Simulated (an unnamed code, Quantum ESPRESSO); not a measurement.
# H-GeGe-H chair, 1 layer in an electric field, part 4 of 6

How does H-GeGe-H chair, 1 layer respond to a gate-like field without added charge?

Quantum ESPRESSO 7.5; plane-wave DFT, PBE, GBRV ultrasoft pseudopotentials; geometry and cross-check by the unnamed code with PAW datasets.

So far. Step 4 (Potential by pp.x): The vacuum is flat to 0.1 meV/Å, so its level is well defined. Inside the slab the curve depends on the local part of the pseudopotentials; only the vacuum level has a meaning of its own. Step 5 (Bands along a path: no field): Along this path the valence top lies at Γ and the conduction bottom at Γ.

**6. Self-consistent run: field 0.1 V/Å**

eamp is the field in Hartree atomic units (1 a.u. = 51.42 V/Å). With dipfield on, it is the field in the vacuum beside an isolated sheet. The run starts from the density of the one before.

The input, f1.in:

```
&control
  prefix = 'f1'
  outdir = './out'
  pseudo_dir = './pseudo'
  calculation = 'scf'
  tprnfor = .true.
  tefield = .true.
  dipfield = .true.
/
&system
  ibrav = 0
  nat = 4
  ntyp = 2
  ecutwfc = 40
  ecutrho = 200
  occupations = 'smearing'
  smearing = 'fd'
  degauss = 0.004
  edir = 3
  emaxpos = 0.97
  eopreg = 0.04
  eamp = 0.00194469
/
&electrons
  conv_thr = 1e-09
  mixing_beta = 0.4
  electron_maxstep = 120
  mixing_mode = 'plain'
  startingpot = 'file'
/
ATOMIC_SPECIES
  H   1.0080  h_pbe_v1.4.uspp.F.UPF
  Ge  72.6300  ge_pbe_v1.4.uspp.F.UPF
CELL_PARAMETERS angstrom
  4.07103439621326 0.00000000000000 0.00000000000000
  -2.03551719810663 3.52561920680093 -0.00000000000000
  0.00000000000000 0.00000000000000 20.82000000000000
ATOMIC_POSITIONS crystal
  H   0.666666666667 0.333333333333 0.407809736513
  Ge  0.666666666667 0.333333333333 0.482334949000
  Ge  0.333333333333 0.666666666667 0.517665050931
  H   0.333333333333 0.666666666667 0.592190263555
K_POINTS automatic
  12 12 1 0 0 0
```

Launch:

```console
> cp -r out/f0.save out/f1.save
> OMP_NUM_THREADS=1 mpirun -n 4 pw.x -nk 4 -in f1.in > f1.out
```

The log of the run:

```text
[banner, memory and clock lines left out]
Program PWSCF v.7.5 starts
[...]
number of electrons       =        30.00
     number of Kohn-Sham states=           19
     kinetic-energy cutoff     =      40.0000  Ry
     charge density cutoff     =     200.0000  Ry
[...]
number of k points=    74  Fermi-Dirac smearing, width (Ry)=  0.0040
[...]
Dense  grid:    96381 G-vectors     FFT dimensions: (  36,  36, 180)
[...]
The initial density is read from file :
[...]
negative rho (up, down):  2.064E-04 0.000E+00
[...]
Starting wfcs are   20 randomized atomic wfcs
[...]
negative rho (up, down):  2.062E-04 0.000E+00
[...]
estimated scf accuracy    <       0.00186928 Ry
[...]
negative rho (up, down):  2.062E-04 0.000E+00
[...]
estimated scf accuracy    <       0.00163260 Ry
[...]
negative rho (up, down):  2.062E-04 0.000E+00
[...]
estimated scf accuracy    <       0.00000196 Ry
[...]
negative rho (up, down):  2.062E-04 0.000E+00
[...]
estimated scf accuracy    <       0.00000058 Ry
[...]
negative rho (up, down):  2.063E-04 0.000E+00
[...]
estimated scf accuracy    <       0.00000002 Ry
[...]
negative rho (up, down):  2.063E-04 0.000E+00
[...]
estimated scf accuracy    <          1.8E-09 Ry
[...]
negative rho (up, down):  2.063E-04 0.000E+00
[...]
Computed dipole along edir(3) :
        Dipole                0.0570 Ry au,          0.1449 Debye
        Dipole field          0.0004 Ry au,
        E field amplitude [Ha a.u.]:  1.9447E-03
        Potential amp.        0.1201 Ry
        Total length         37.7703 bohr
[...]
the Fermi energy is    -2.3556 ev
!    total energy              =    -429.60467149 Ry
     estimated scf accuracy    <          1.4E-10 Ry
     smearing contrib. (-TS)   =      -0.00000017 Ry
     internal energy E=F+TS    =    -429.60467132 Ry
[...]
one-electron contribution =   -1392.87179464 Ry
     hartree contribution      =     711.85997573 Ry
     xc contribution           =    -117.94553327 Ry
     ewald contribution        =     369.35288239 Ry
     electric field correction =      -0.00020154 Ry
     convergence has been achieved in   7 iterations
     negative rho (up, down):  2.063E-04 0.000E+00
[...]
Total force =     0.001431     Total SCF correction =     0.000042
[...]
```

Read from the output:

```
free energy                          : -5845.0693 eV
Fermi energy                         : -2.356 eV
dipole along the normal              : 0.03017 e·Å
valence top, on the run's zero       : -2.883 eV
conduction bottom, on the run's zero : -1.875 eV
```

The dipole goes from 0.0000 to 0.0302 e Å, 0.3017 e Å per V/Å.

**7. Potential by pp.x**

The input, f1.pot.in:

```
&inputpp
  prefix = 'f1'
  outdir = './out'
  filplot = 'f1.pot.dat'
  plot_num = 11
/
```

Launch:

```console
> OMP_NUM_THREADS=1 mpirun -n 4 pp.x -in f1.pot.in > f1.pot.out
```

This step gave:

* slope of the potential above: 0.1000 eV/Å
* upper vacuum line continued to the top atoms, over the valence top: 4.949 eV
* slope of the potential below: 0.10000 eV/Å
* lower vacuum line continued to the bottom atoms, over the valence top: 4.946 eV

The slope in the vacuum is 0.100 eV/Å for an applied 0.10 V/Å, as it should be.

**8. Self-consistent run: field 0.2 V/Å**

f2.in is the input of step 6 with these lines changed:

```diff
@@ -1,3 +1,3 @@
 &control
-  prefix = 'f1'
+  prefix = 'f2'
   outdir = './out'
@@ -21,3 +21,3 @@
   eopreg = 0.04
-  eamp = 0.00194469
+  eamp = 0.00388938
 /
```

Launch:

```console
> cp -r out/f0.save out/f2.save
> OMP_NUM_THREADS=1 mpirun -n 4 pw.x -nk 4 -in f2.in > f2.out
```

The log of the run:

```text
[banner, memory and clock lines left out]
Program PWSCF v.7.5 starts
[...]
number of electrons       =        30.00
     number of Kohn-Sham states=           19
     kinetic-energy cutoff     =      40.0000  Ry
     charge density cutoff     =     200.0000  Ry
[...]
number of k points=    74  Fermi-Dirac smearing, width (Ry)=  0.0040
[...]
Dense  grid:    96381 G-vectors     FFT dimensions: (  36,  36, 180)
[...]
The initial density is read from file :
[...]
negative rho (up, down):  2.064E-04 0.000E+00
[...]
Starting wfcs are   20 randomized atomic wfcs
[...]
negative rho (up, down):  2.054E-04 0.000E+00
[...]
estimated scf accuracy    <       0.00749474 Ry
[...]
negative rho (up, down):  2.055E-04 0.000E+00
[...]
estimated scf accuracy    <       0.00653682 Ry
[...]
negative rho (up, down):  2.056E-04 0.000E+00
[...]
estimated scf accuracy    <       0.00000829 Ry
[...]
negative rho (up, down):  2.057E-04 0.000E+00
[...]
estimated scf accuracy    <       0.00000262 Ry
[...]
negative rho (up, down):  2.059E-04 0.000E+00
[...]
estimated scf accuracy    <       0.00000010 Ry
[...]
negative rho (up, down):  2.059E-04 0.000E+00
[...]
estimated scf accuracy    <          8.9E-09 Ry
[...]
negative rho (up, down):  2.060E-04 0.000E+00
[...]
Computed dipole along edir(3) :
        Dipole                0.1140 Ry au,          0.2899 Debye
        Dipole field          0.0007 Ry au,
        E field amplitude [Ha a.u.]:  3.8894E-03
        Potential amp.        0.2401 Ry
        Total length         37.7703 bohr
[...]
the Fermi energy is    -2.3404 ev
!    total energy              =    -429.60500431 Ry
     estimated scf accuracy    <          9.5E-10 Ry
     smearing contrib. (-TS)   =      -0.00000017 Ry
     internal energy E=F+TS    =    -429.60500414 Ry
[...]
one-electron contribution =   -1392.86842031 Ry
     hartree contribution      =     711.85677731 Ry
     xc contribution           =    -117.94543745 Ry
     ewald contribution        =     369.35288239 Ry
     electric field correction =      -0.00080607 Ry
     convergence has been achieved in   7 iterations
     negative rho (up, down):  2.060E-04 0.000E+00
[...]
Total force =     0.002587     Total SCF correction =     0.000022
[...]
```

This step gave:

| Property | Result |
| --- | --- |
| free energy | -5845.0739 eV |
| Fermi energy | -2.340 eV |
| dipole along the normal | 0.06036 e·Å |
| valence top, on the run's zero | -2.868 eV |
| conduction bottom, on the run's zero | -1.860 eV |
| gap by band count | 1.008 eV |

The dipole goes from 0.0000 to 0.0604 e Å, 0.3018 e Å per V/Å.

**9. Potential by pp.x**

The input, f2.pot.in:

```
&inputpp
  prefix = 'f2'
  outdir = './out'
  filplot = 'f2.pot.dat'
  plot_num = 11
/
```

Launch:

```console
> OMP_NUM_THREADS=1 mpirun -n 4 pp.x -in f2.pot.in > f2.pot.out
```

Numbers from this step:

* slope of the potential above: 0.2000 eV/Å
* upper vacuum line continued to the top atoms, over the valence top: 4.953 eV
* slope of the potential below: 0.2000 eV/Å

The slope in the vacuum is 0.200 eV/Å for an applied 0.20 V/Å, as it should be.

**10. Bands along a path: field 0.2 V/Å**

The input, f2.bands.in:

```
&control
  prefix = 'f2.bands'
  outdir = './out'
  pseudo_dir = './pseudo'
  calculation = 'bands'
  tefield = .true.
  dipfield = .true.
/
&system
  ibrav = 0
  nat = 4
  ntyp = 2
  ecutwfc = 40
  ecutrho = 200
  occupations = 'smearing'
  smearing = 'fd'
  degauss = 0.004
  edir = 3
  emaxpos = 0.97
  eopreg = 0.04
  eamp = 0.00388938
  nbnd = 21
/
&electrons
  conv_thr = 1e-07
  mixing_beta = 0.4
  electron_maxstep = 120
  mixing_mode = 'local-TF'
/
ATOMIC_SPECIES
  H   1.0080  h_pbe_v1.4.uspp.F.UPF
  Ge  72.6300  ge_pbe_v1.4.uspp.F.UPF
CELL_PARAMETERS angstrom
  4.07103439621326 0.00000000000000 0.00000000000000
  -2.03551719810663 3.52561920680093 -0.00000000000000
  0.00000000000000 0.00000000000000 20.82000000000000
ATOMIC_POSITIONS crystal
  H   0.666666666667 0.333333333333 0.407809736513
  Ge  0.666666666667 0.333333333333 0.482334949000
  Ge  0.333333333333 0.666666666667 0.517665050931
  H   0.333333333333 0.666666666667 0.592190263555
K_POINTS crystal_b
4
  0.0000000000 0.0000000000 0.0000000000 14
  0.5000000000 0.0000000000 0.0000000000 14
  0.3333333333 0.3333333333 0.0000000000 14
  0.0000000000 0.0000000000 0.0000000000 1
```

Launch:

```console
> cp -r out/f2.save out/f2.bands.save
> cp out/f2.xml out/f2.bands.xml
> OMP_NUM_THREADS=1 mpirun -n 4 pw.x -nk 4 -in f2.bands.in > f2.bands.out
```

The log of the run:

```text
[banner, memory and clock lines left out]
Program PWSCF v.7.5 starts
[citation notice left out]

[...]
bravais-lattice index     =            0
     lattice parameter (alat)  =       7.6931  a.u.
     unit-cell volume          =    2016.5895 (a.u.)^3
     number of atoms/cell      =            4
     number of atomic types    =            2
     number of electrons       =        30.00
     number of Kohn-Sham states=           21
     kinetic-energy cutoff     =      40.0000  Ry
     charge density cutoff     =     200.0000  Ry
     Exchange-correlation=  SLA  PW   PBX  PBC
                           (   1   4   3   4   0   0   0)

[...]
PseudoPot. # 1 for H  read from file:
     ./pseudo/h_pbe_v1.4.uspp.F.UPF
     Pseudo is Ultrasoft, Zval =  1.0
     Generated by new atomic code, or converted to UPF format
     Using radial grid of  615 points,  2 beta functions with:
                l(1) =   0
                l(2) =   0
     Q(r) pseudized with  8 coefficients,  rinner =    0.700

     PseudoPot. # 2 for Ge read from file:
     ./pseudo/ge_pbe_v1.4.uspp.F.UPF
     Pseudo is Ultrasoft + core correction, Zval = 14.0
     Generated by new atomic code, or converted to UPF format
     Using radial grid of  873 points,  6 beta functions with:
                l(1) =   0
                l(2) =   0
                l(3) =   1
                l(4) =   1
                l(5) =   2
                l(6) =   2
     Q(r) pseudized with  8 coefficients,  rinner =    1.400   1.400   1.400
                                                       1.400   1.400

     atomic species   valence    mass     pseudopotential
     H                 1.00     1.00800     H ( 1.00)
     Ge               14.00    72.63000     Ge( 1.00)

     No symmetry found

[...]
number of k points=    43  Fermi-Dirac smearing, width (Ry)=  0.0040
[...]
Dense  grid:    96381 G-vectors     FFT dimensions: (  36,  36, 180)

     Smooth grid:    68955 G-vectors     FFT dimensions: (  32,  32, 160)

     The potential is recalculated from file :
     ./out/f2.bands.save/charge-density

     negative rho (up, down):  2.060E-04 0.000E+00

     Adding external electric field

     Computed dipole along edir(3) :
        Dipole                0.1140 Ry au,          0.2899 Debye
        Dipole field          0.0007 Ry au,

        E field amplitude [Ha a.u.]:  3.8894E-03
        Potential amp.        0.2401 Ry
        Total length         37.7703 bohr

     Starting wfcs are   20 randomized atomic wfcs +    1 random wfcs

     Band Structure Calculation
     Davidson diagonalization with overlap

     ethr =  3.33E-10,  avg # of iterations = 34.0

     End of band structure calculation

          k = 0.0000 0.0000 0.0000 (  8677 PWs)   bands (ev):

   -26.8440 -26.8440 -26.7790 -26.7790 -26.7628 -26.7103 -26.6147 -26.6147
   -26.5969 -26.5969 -13.9044  -9.0469  -5.3005  -2.8678  -2.8678  -1.8597
     0.7314   1.2088   1.2669   1.2669   1.7532

          k = 0.0357 0.0206 0.0000 (  8663 PWs)   bands (ev):

   -26.8447 -26.8445 -26.7784 -26.7779 -26.7628 -26.7100 -26.6160 -26.6159
   -26.5959 -26.5957 -13.8915  -9.0479  -5.3014  -3.1168  -2.8977  -1.6185
     0.7423   1.2183   1.2276   1.3179   1.7916

[...]
```

Band numbers count within the set of bands kept for display. The electronic bands at the labelled points (eV, zero at the highest filled level of the SCF mesh; v1 is the highest filled band, c1 the lowest empty one):

```csv
point,v4,v3,v2,v1,c1,c2,c3,c4
Γ,-6.18,-2.43,0.00,0.00,1.01,3.60,4.08,4.13
halfway,-6.42,-2.89,-2.49,-0.89,2.27,4.16,4.53,4.76
M,-7.65,-3.56,-2.74,-1.48,1.95,3.83,4.74,6.61
halfway,-7.80,-3.43,-2.80,-2.40,3.56,4.01,4.91,5.33
K,-8.35,-3.17,-3.03,-2.97,4.38,4.57,4.59,6.73
halfway,-6.56,-3.00,-2.59,-1.54,3.67,3.80,4.47,4.87
Γ,-6.18,-2.43,0.00,0.00,1.01,3.60,4.08,4.13
```

The electronic bands as a text plot (rows in eV, shown from -8.0 to 4.6 only):

```
    4.4 |+++++++++++++++             ++++++++++++++++++++++++++++
    3.8 |++++++++++     +++++++++++++            ++++++++++++++++
    3.3 |                         ++                  +++
    2.8 |                       ++                       ++
    2.3 |    +++++++++++++    ++                           ++
    1.7 |  ++             ++++                               +
    1.2 |++                                                   +++
    0.7 |
    0.2 |**                                                   ***
   -0.4 | *******                                        *******
   -0.9 |  **    ****                                   *    *
   -1.4 |    *       ***********                    ****   **
   -2.0 |     ***               **               ***     **
   -2.5 |********************     ****      *****  **************
   -3.0 |          **        ***************************
   -3.5 |            *****************
   -4.1 |
   -4.6 |
   -5.1 |
   -5.6 |
   -6.2 |***********                                  ***********
   -6.7 |           ***                            ***
   -7.2 |              ****                    ****
   -7.7 |                  ***********      ***
         Γ                   M           K                      Γ
```

Upper empty bands that drop with the field can be states of the vacuum, held by the sawtooth; they depend on the cell's width.

Along this path the valence top lies at Γ and the conduction bottom at Γ.

**11. Ground state: field 0.4 V/Å**

f3.in is the input of step 8 with these lines changed:

```diff
@@ -1,3 +1,3 @@
 &control
-  prefix = 'f2'
+  prefix = 'f3'
   outdir = './out'
@@ -21,3 +21,3 @@
   eopreg = 0.04
-  eamp = 0.00388938
+  eamp = 0.00777876
 /
```

Launch:

```console
> cp -r out/f0.save out/f3.save
> OMP_NUM_THREADS=1 mpirun -n 4 pw.x -nk 4 -in f3.in > f3.out
```

The log of the run:

```text
[banner, memory and clock lines left out]
Program PWSCF v.7.5 starts
[...]
number of electrons       =        30.00
     number of Kohn-Sham states=           19
     kinetic-energy cutoff     =      40.0000  Ry
     charge density cutoff     =     200.0000  Ry
[...]
number of k points=    74  Fermi-Dirac smearing, width (Ry)=  0.0040
[...]
Dense  grid:    96381 G-vectors     FFT dimensions: (  36,  36, 180)
[...]
The initial density is read from file :
[...]
negative rho (up, down):  2.064E-04 0.000E+00
[...]
Starting wfcs are   20 randomized atomic wfcs
[...]
negative rho (up, down):  2.021E-04 0.000E+00
[...]
estimated scf accuracy    <       0.03023755 Ry
[...]
negative rho (up, down):  2.026E-04 0.000E+00
[...]
estimated scf accuracy    <       0.02617919 Ry
[...]
negative rho (up, down):  2.031E-04 0.000E+00
[...]
estimated scf accuracy    <       0.00004426 Ry
[...]
negative rho (up, down):  2.036E-04 0.000E+00
[...]
estimated scf accuracy    <       0.00001899 Ry
[...]
negative rho (up, down):  2.043E-04 0.000E+00
[...]
estimated scf accuracy    <       0.00000053 Ry
[...]
negative rho (up, down):  2.045E-04 0.000E+00
[...]
estimated scf accuracy    <       0.00000003 Ry
[...]
negative rho (up, down):  2.045E-04 0.000E+00
[...]
estimated scf accuracy    <          2.9E-09 Ry
[...]
negative rho (up, down):  2.046E-04 0.000E+00
[...]
Computed dipole along edir(3) :
        Dipole                0.2284 Ry au,          0.5806 Debye
        Dipole field          0.0014 Ry au,
        E field amplitude [Ha a.u.]:  7.7788E-03
        Potential amp.        0.4801 Ry
        Total length         37.7703 bohr
[...]
the Fermi energy is    -2.3137 ev
!    total energy              =    -429.60633616 Ry
     estimated scf accuracy    <          3.4E-10 Ry
     smearing contrib. (-TS)   =      -0.00000017 Ry
     internal energy E=F+TS    =    -429.60633598 Ry
[...]
one-electron contribution =   -1392.85456710 Ry
     hartree contribution      =     711.84362629 Ry
     xc contribution           =    -117.94504880 Ry
     ewald contribution        =     369.35288239 Ry
     electric field correction =      -0.00322876 Ry
     convergence has been achieved in   8 iterations
     negative rho (up, down):  2.046E-04 0.000E+00
[...]
Total force =     0.005041     Total SCF correction =     0.000148
[...]
```

Read from the output:

```
free energy                          : -5845.0920 eV
Fermi energy                         : -2.314 eV
dipole along the normal              : 0.1209 e·Å
valence top, on the run's zero       : -2.840 eV
conduction bottom, on the run's zero : -1.834 eV
gap by band count                    : 1.006 eV
```

The dipole goes from 0.0000 to 0.1209 e Å, 0.3022 e Å per V/Å.

**12. Electrostatic potential**

The input, f3.pot.in:

```
&inputpp
  prefix = 'f3'
  outdir = './out'
  filplot = 'f3.pot.dat'
  plot_num = 11
/
```

Launch:

```console
> OMP_NUM_THREADS=1 mpirun -n 4 pp.x -in f3.pot.in > f3.pot.out
```

Numbers from this step:

* slope of the potential above: 0.4000 eV/Å
* upper vacuum line continued to the top atoms, over the valence top: 4.963 eV
* slope of the potential below: 0.4000 eV/Å
* lower vacuum line continued to the bottom atoms, over the valence top: 4.952 eV

The slope in the vacuum is 0.400 eV/Å for an applied 0.40 V/Å, as it should be.

Each curve counts from the valence top of its own run.

The runs together. Potential energy against z:

```csv
z (Å),potential at 0 V/Å (eV),potential at 0.1 V/Å (eV),potential at 0.2 V/Å (eV),potential at 0.4 V/Å (eV)
0,4.95,4.52,4.10,3.26
1,4.95,4.20,3.45,1.96
2,4.95,4.30,3.65,2.36
3,4.95,4.40,3.85,2.76
4,4.95,4.50,4.05,3.16
5,4.95,4.60,4.25,3.56
6,4.95,4.70,4.45,3.95
7,4.92,4.77,4.61,4.32
8,4.32,4.25,4.19,4.06
9,2.61,2.59,2.57,2.53
10,-7.17,-7.17,-7.17,-7.17
11,-5.58,-5.58,-5.58,-5.58
12,3.01,3.04,3.07,3.12
13,4.58,4.66,4.74,4.91
14,4.93,5.10,5.27,5.62
15,4.95,5.22,5.49,6.03
16,4.95,5.32,5.69,6.43
17,4.95,5.42,5.89,6.83
18,4.95,5.52,6.09,7.23
19,4.95,5.62,6.29,7.63
20,4.95,5.72,6.49,8.03
```

(Continued in part 5 of 6.)

[Logs are printed without paths, hosts, clocks, repeated set-up lines and the standing remarks that a program may print on its own settings, such as how far it seeks lower states.]

[Hosts, paths, dates, database ids (printed as entryN), source tags and the programs' standing remarks are cut or masked in the printed files.]

[Maps of the electrostatic potential energy from the unnamed code leave out the sawtooth potential of an applied field or a dipole correction, so their vacuum need not be flat; planar profiles and work functions include it.]
